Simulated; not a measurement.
Rows from a G0W0 calculation on AlN (honeycomb monolayer) (G0W0 on PBE, plane waves, PAW; PAW set soft_1; 6×6×1 mesh, 380 empty bands, screening to 90 eV, PAW set soft_1 files), in eV. Spin-orbit coupling is left out.

| row | Σx | Σc | Vxc | Z |
| --- | --- | --- | --- | --- |
| A | -22.12 | 3.00 | -17.80 | 0.77 |
| B | -4.33 | -2.27 | -7.60 | 0.85 |
| C | -5.24 | -3.72 | -10.24 | 0.77 |
| D | -3.92 | -3.27 | -8.33 | 0.82 |
| E | -19.55 | 2.53 | -15.63 | 0.77 |
| F | -1.68 | -1.09 | -3.35 | 0.91 |

Which rows are filled states and which are empty ones, and how can one tell?

Filled: A and E. Empty: B, C, D and F. The sign of Σc tells: for a filled state bare exchange, which holds its interaction with itself, lies below Vxc (Σx − Vxc is -3.9 eV or lower here) and screening gives part back as a positive Σc. For an empty state Σx lies above Vxc (+1.7 eV or more) and the Coulomb hole leaves Σc negative.

Cost of the run (G0W0, PBE, AlN, 2 atoms, k-mesh 6×6×1, cutoff 420 eV, 380 empty bands, screening cutoff 90 eV, contour deformation): 91 s of wall time on 4 threads of Arm Neoverse V1, shared host.

[Runs of the session that timed out or met a known fault of the program may be left out.]

[Cells called generated may have been cut or substituted from an entry of the Crystallography Open Database or the Materials Project.]

[Hosts, paths, dates, database ids (printed as entryN), source tags and the programs' standing remarks are cut or masked in the printed files.]
